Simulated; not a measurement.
**What do other settings change for the unslipped end of a generalised stacking fault on (111) of Pb (72 atoms)?**

The cell holds 72 atoms: 72 Pb. Cell: a = 10.501 Å, b = 12.125 Å, c = 17.247 Å, α = 90.0°, β = 90.0°, γ = 90.0°. It derives from Pb (fcc). Fcc Pb (a = 4.95 Å), cell with z along [111], 3 x 2 x 2 periods; the third cell vector is tilted by 0.000 of 1/2[1-10] and lengthened by 0.1 Å, so the stacking has no slip; displaced by a Gaussian of 0.01 Å.

Geometry: as built.

Reference run: Kohn-Sham DFT, PBE, PAW (set soft_2), plane waves, cutoff 420 eV, k-mesh 2×2×1, cold smearing of 0.15 eV.

* r.m.s. force component: 0.04695 eV/Å
* pressure: 2.455 GPa
* spacing of highest filled and lowest empty level: 0.0267 eV
* SCF cycles: 8
* time: 87 s on 8 threads of Intel Xeon Platinum 8488C (Sapphire Rapids), shared host

Q: Estimate how much each variant changes the results, and its time and memory.
- support functions low
- cutoff 200 eV
- functional r2SCAN (500 eV)
- dispersion D3(BJ)+ATM
- functional revPBE
- cutoff 350 eV
- support functions high
- Γ point alone

Each row is set against the plane-wave reference (Kohn-Sham DFT, PBE, PAW (set soft_2), plane waves; r.m.s. force component 0.0469 eV/Å). Energies are set beside the reference only for runs with its functional, potentials and electron count. The program adds a Pulay correction for the finite basis to its stress, so pressure follows the cutoff otherwise than in a code without one. Times are for 8 threads of Intel Xeon Platinum 8488C (Sapphire Rapids), shared host. The reference's time includes the DOS, ELF and grids, which some other runs skip.

```
                       run  Δ force, r.m.s. (meV/Å)  share of r.m.s. force (%)  Δ energy (meV/atom)  Δ pressure (GPa)  cycles     time  host memory (GiB)
                 reference                        -                          -                    -                 -       8     87 s                 12
     support functions low                    0.648                       1.38                -1.01            0.0274      14     76 s                3.7
             cutoff 200 eV                     29.5                       62.8                 5308             0.153       8     33 s                7.9
functional r2SCAN (500 eV)                     9.73                       20.7                    -             -1.18       8  2.3 min                 12
     dispersion D3(BJ)+ATM                     1.10                       2.34                    -             -1.96       8     82 s                 12
         functional revPBE                     2.59                       5.51                    -              1.15       7     78 s                 12
             cutoff 350 eV                    0.036                      0.076                 1.48           -0.0034       8     63 s                9.3
  support functions high ¶                    0.078                      0.167               -0.864            0.0048      37   12 min                 10
             Γ point alone                     25.0                       53.2                -15.6            0.0848       8     16 s                3.4
```

¶ The program warns that the support functions of this run were not fully converged.

Among the changes of functional, dispersion, potentials or spin set against this reference, functional r2SCAN (500 eV) moves the forces most, by 9.7 meV/Å r.m.s. (21 %). Among numerical settings the force difference runs from 0.036 meV/Å (cutoff 350 eV) to 29 meV/Å (cutoff 200 eV). Differences between support functions and plane waves include what basis error the plane-wave run still has. 

[Logs are printed without paths, hosts, clocks, repeated set-up lines and the standing remarks that a program may print on its own settings, such as how far it seeks lower states.]

[Hosts, paths, dates, database ids (printed as entryN), source tags and the programs' standing remarks are cut or masked in the printed files.]
